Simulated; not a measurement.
# CsPt (built on the sites of a database entry of LiPt): from the cell to its phonons

How does CsPt (built on the sites of a database entry of LiPt) vibrate, and is this structure a minimum?

Program: an electronic-structure code. Level of theory: DFT PBEsol, scalar-relativistic, plane waves, norm-conserving pseudopotentials. Results are calculated unless marked as measured.

This is a report of a sequence of runs, with most program output left out.

The structure was built from a prototype and need not be the compound's stable phase.

### Step 1. Starting point

It takes space group P-6m2 (No. 187, hexagonal). The conventional cell has a = 3.865 Å, b = 3.865 Å, c = 5.988 Å, α = 90.00°, β = 90.00°, γ = 120.00°. Nearest to Cs lie 6 Pt at 3.73 Å and 6 Cs at 3.87 Å. Nearest to Pt lie 6 Cs at 3.73 Å. Farther neighbours are not listed.

As a file:

```cif
data_structure
_symmetry_space_group_name_H-M 'P-6m2'
_symmetry_Int_Tables_number 187
_cell_length_a 3.8654
_cell_length_b 3.8654
_cell_length_c 5.9880
_cell_angle_alpha 90.000
_cell_angle_beta 90.000
_cell_angle_gamma 120.000
_cell_volume 77.48
loop_
_atom_site_label
_atom_site_type_symbol
_atom_site_symmetry_multiplicity
_atom_site_Wyckoff_symbol
_atom_site_fract_x
_atom_site_fract_y
_atom_site_fract_z
_atom_site_occupancy
Cs1 Cs 1 b 0.00000 0.00000 0.50000 1
Pt1 Pt 1 e 0.66667 0.33333 0.00000 1
```

### Step 2. Relaxation, k-mesh 12×12×8

Harmonic phonons are second derivatives at a point where the forces vanish, and they are wanted at zero stress, so atoms and cell are relaxed first.

input.yaml reads:

```yaml
crystal:
  lattice:
    - [3.86544, 0.0, 0.0]
    - [-1.93272, 3.34757, 0.0]
    - [0.0, 0.0, 5.98803]
  atoms:
    - { symbol: Cs, position: [0.0, 0.0, 0.5] }
    - { symbol: Pt, position: [0.6666666667, 0.3333333333, 0.0] }
kpoints:
  mp_grid: { grid: [12, 12, 8] }
hamiltonian:
  xc: pbesol
  pseudopotentials: { kind: nc }
scf:
  occupations: { method: gaussian, width: 0.1 }
output:
  forces: true
  stress: true
  eigenvalues: true
  write_density: true
  write_potential: true
  elf: true
  volumetric_format: npy
relax:
  adjacent_minimum: "off"
  f_tol: 0.005
  max_steps: 80
  cell: { stress_tol: 0.05 }
```

Launch:

```sh
$ dft run input.yaml --threads 8 --pin off --max-ram 14336MiB --backend cpu --events-out ev --progress --plain --runs-dir out
```

Wall time 46 s (8 threads of AMD EPYC 7R43, shared host); peak memory 1 GiB; 5.9 min of CPU time.

Step by step:

```
step  energy less that of the first step (eV)  largest force component (eV/Å)  pressure (GPa)  volume (Å³)
   1                                   0.0000                          0.0000           -5.82        77.48
   2                                  -0.2845                          0.0000           -5.41        69.85
   3                                  -0.5798                          0.0000           -3.73        59.99
   4                                  -0.7210                          0.0000           -0.83        53.12
   5                                  -0.7297                          0.0000            2.75        48.74
   6                                  -0.7507                          0.0000           -0.25        51.62
   7                                  -0.7519                          0.0000           -0.03        51.26
   8                                  -0.7519                          0.0000            0.00        51.24
  9*                                  -0.7510                          0.0000            0.00        51.24
```

Relaxation steps marked * repeat the geometry before them on a plane-wave basis chosen anew for their cell, so energy and pressure can jump there.

The run keeps the 12 symmetry operations that it works with, so distortions that break them were not tested.

```
     cell as run  before  after   change
           a (Å)   3.865  3.285  -15.0 %
           b (Å)   3.865  3.285  -15.0 %
           c (Å)   5.988  5.484   -8.4 %
volume (Å³/atom)   38.74  25.62  -33.9 %
```

The relaxed structure:

```xyz
2
Lattice="3.2846 0.0000 0.0000 -1.6423 2.8446 0.0000 0.0000 0.0000 5.4839" Properties=species:S:1:pos:R:3 pbc="T T T"
Cs    0.0000    0.0000    2.7420
Pt    1.6423    0.9482    0.0000
```

This step gave:

```
pressure          : -0.004648 GPa
volume per atom   : 25.62 Å³
gap on the k-mesh : 0 eV
```

Electrostatic potential energy in the ac plane at fractional y = 0.333, with atoms of Pt within 0.2 Å of it. With pseudopotentials it is smooth inside the atoms' cores, unlike the true potential.

Values in eV, 23 rows by 14 columns, each cell a mean:
```
  10   15   16   16   13    4  -20  -78 -136 -150 -148 -114  -45   -5
  12   15   16   16   14    8   -6  -38  -87 -120 -109  -62  -20    2
  14   16   16   16   15   11    5   -8  -26  -40  -34  -17   -1    9
  15   16   16   16   16   14   11    7    1   -2   -1    4    9   13
  15   16   16   16   15   15   14   13   11   10   11   12   13   14
  14   14   14   14   14   14   14   14   14   14   14   14   14   14
  12   12   11   12   12   13   14   14   14   14   14   14   14   13
  10    8    8    8    9   11   12   13   14   14   14   13   13   11
   6    4    3    3    5    8   10   12   13   13   13   12   11    9
   2   -2   -4   -3    1    5    8   10   12   12   12   11    9    6
  -1   -6   -8   -7   -2    3    7   10   11   11   11   10    8    5
  -1   -6   -8   -7   -2    3    7   10   11   11   11   10    8    5
   2   -2   -5   -4    0    5    8   10   11   12   12   11    9    6
   5    3    1    2    4    7   10   11   12   13   12   12   11    8
   9    8    7    7    9   10   12   13   13   14   14   13   12   11
  12   11   11   11   12   13   13   14   14   14   14   14   14   13
  14   14   14   14   14   14   14   14   14   14   14   14   14   14
  15   15   15   15   15   15   14   13   12   12   12   13   14   15
  15   16   16   16   16   14   12    8    4    2    3    6   10   13
  14   16   16   16   15   12    6   -5  -19  -31  -26  -12    1    9
  12   15   16   16   14    8   -4  -32  -75 -105  -95  -53  -16    3
  10   15   16   16   13    4  -18  -72 -131 -150 -146 -106  -41   -4
   9   14   16   16   12    2  -27  -97 -146 -151 -151 -127  -57   -9
```
Columns run along a (3.3 Å; values clipped at the 3rd and 97th percentile), rows up along c (5.5 Å). Atoms in or near the plane, at fractional coordinates: Pt at (0.67, 0.00).

ELF in the ac plane at fractional y = 0.333, with atoms of Pt within 0.2 Å of it. It is the smooth field of the valence electrons, not physical close to the nuclei.

Ten even steps from '_' (0.00) to '@' (0.88):
```
--::::::::::--++##%%**::--##%%**==
--::::::::::--==**%%%%##%%%%%%**==
--::::::::::--==++####%%%%##**++--
--::::::::::--====++++++++++++==--
::::......::----================--
............::::--==========----::
................::------------::..
....::::..........::::::::::......
::--==++==--::....................
++**######**==::..__________..::--
##%%@@@@@@%%##==::..________..--++
%%@@@@@@@@@@%%**--..________::==**
@@@@@@@@@@@@%%##==..______..::++##
@@@@@@@@@@@@@@##==..______..::++##
@@@@@@@@@@@@%%##==..______..::++##
%%@@@@@@@@@@%%**--..________::==**
##%%@@@@@@%%##==::..________..--++
++**######**==::..__________..::--
::--==++==--::....................
....::::..........::::::::::......
................::------------::..
............::::--==========----::
::::......::----================--
--::::::::::--====++++++++++++==--
--::::::::::--==++####%%%%##**++--
--::::::::::--==**%%%%##%%%%%%**==
--::::::::::--++##%%**::--##%%**==
::::::::::::--++##%%==____++%%**==
```
Columns run along a (3.3 Å), rows up along c (5.5 Å). Atoms in or near the plane, at fractional coordinates: Pt at (0.67, 0.00).

Valence density in the ac plane at fractional y = 0.333, with atoms of Pt within 0.2 Å of it. It is the smooth field of the valence electrons, not physical close to the nuclei.

Ten even steps from '_' (0.1 e/Å³) to '@' (9.1 e/Å³):
```
______________..==@@@@++**@@##--..
______________..::**@@@@@@%%++::__
________________..--++****==::..__
__________________....::::....____
__________________________________
__________________________________
__________________________________
__________________________________
__________________________________
__________________________________
__________________________________
__________________________________
__________________________________
__________________________________
__________________________________
__________________________________
__________________________________
__________________________________
__________________________________
__________________________________
__________________________________
__________________________________
__________________________________
__________________....::::....____
________________..--++****==::..__
______________..::**@@@@@@%%++::__
______________..==@@@@++**@@##--..
______________..++@@##..::%%%%--..
```
Columns run along a (3.3 Å), rows up along c (5.5 Å). Atoms in or near the plane, at fractional coordinates: Pt at (0.67, 0.00).

In this step the volume went from 38.74 to 25.62 Å³/atom.

### Step 3. Bringing the structure to rest, k-mesh 15×15×8

The relaxation is repeated from its end, on the mesh and smearing that suit the cell and gap now reached.

input.yaml, the sections that differ from step 2:

```yaml
crystal:
  lattice:
    - [3.2846229045, 0.0, 0.0]
    - [-1.6423114523, 2.8445668772, 0.0]
    - [0.0, 0.0, 5.4839212854]
  atoms:
    - { symbol: Cs, position: [0.0, 0.0, 0.5] }
    - { symbol: Pt, position: [0.6666666667, 0.3333333333, 0.0] }
kpoints:
  mp_grid: { grid: [15, 15, 8] }
output:
  forces: true
  stress: true
  eigenvalues: true
# hamiltonian, scf, relax: as in step 2
```

Elapsed: 15 s, on 8 threads; peak memory 0.88 GiB.

Little changed from the start: no atom moved by 0.005 Å and no cell edge by 0.1 %.

This step gave:

* pressure: 0.002240 GPa
* volume per atom: 25.64 Å³

In this step the volume went from 25.62 to 25.64 Å³/atom.

### Step 4. Tight relaxation

Phonons need a cell at rest on their own settings, so the relaxation is repeated with tight tolerances on forces and stress, using the mesh and the filling of the phonon run that follows.

input.yaml, the sections that differ from step 3:

```yaml
crystal:
  lattice:
    - [3.2864672473, 0.0, 0.0]
    - [-1.6432336237, 2.8461641249, 0.0]
    - [0.0, 0.0, 5.4825948041]
  atoms:
    - { symbol: Cs, position: [0.0, 0.0, 0.5] }
    - { symbol: Pt, position: [0.6666666667, 0.3333333333, 0.0] }
scf:
  occupations: { method: methfessel_paxton, width: 0.2 }
relax:
  adjacent_minimum: "off"
  f_tol: 0.001
  max_steps: 60
  cell: { stress_tol: 0.01 }
# kpoints, hamiltonian, output: as in step 3
```

Elapsed: 11 s, on 8 threads; peak memory 0.86 GiB.

Little changed from the start: no atom moved by 0.005 Å and no cell edge by 0.1 %.

Numbers from this step:

- pressure: 0.001581 GPa

The forces vanish by symmetry and the pressure is 0.002 GPa, within the tolerances set. The cell now holds 25.64 Å³/atom.

### Step 5. Zone-centre response

The zone centre comes first: it holds the modes that light can see, as far as symmetry allows. No field response is asked, since the mesh shows no gap.

Edit input.yaml of step 4 so:

```diff
@@ -16,9 +16,4 @@
 output:
-  forces: true
-  stress: true
   eigenvalues: true
-relax:
-  adjacent_minimum: "off"
-  f_tol: 0.001
-  max_steps: 60
-  cell: { stress_tol: 0.01 }
+phonons:
+  method: dfpt
```

The job ended after 47 s (8 threads; peak memory 4 GiB; 5.9 min of CPU time).

This step gave:

```yaml
sum_rule_residual_before_enforcement: 2.35e-4 eV/Å²
point_group: -6m2
highest_optical_mode_at_the_zone_centre_no_lo_to_term: 102.7 cm⁻¹
lowest_optical_zone_centre_mode: 25.32 cm⁻¹
```

Patterns of degenerate modes are one choice out of their space. Modes at Γ, with each element's share of the kinetic energy:

```
mode  frequency (cm⁻¹)  symmetry  Cs %  Pt %
   1               0.0  acoustic    41    59
   2               0.0  acoustic    41    59
   3               0.0  acoustic    41    59
   4              25.3        E'    59    41
   5              25.3        E'    59    41
   6             102.7      A2''    59    41
```

Displacements in mode 5 (25.3 cm⁻¹), the largest set to 1:
```
Cs1  1.00  0.09  0.00
Pt2 -0.68 -0.06  0.00
```

Displacements in mode 6 (102.7 cm⁻¹), the largest set to 1:
```
Cs1  0.00  0.00  1.00
Pt2  0.00  0.00 -0.68
```

Before it was imposed, the acoustic sum rule was missed by 2.3e-4 eV/Å². Small misses are needed for a sound result but don't prove that mesh and cutoff are converged. The lowest optical mode is real, 25.3 cm⁻¹.

(Continued in part 2 of 2.)

[Logs are printed without paths, hosts, clocks, repeated set-up lines and the standing remarks that a program may print on its own settings, such as how far it seeks lower states.]

[Hosts, paths, dates, database ids (printed as entryN), source tags and the programs' standing remarks are cut or masked in the printed files.]
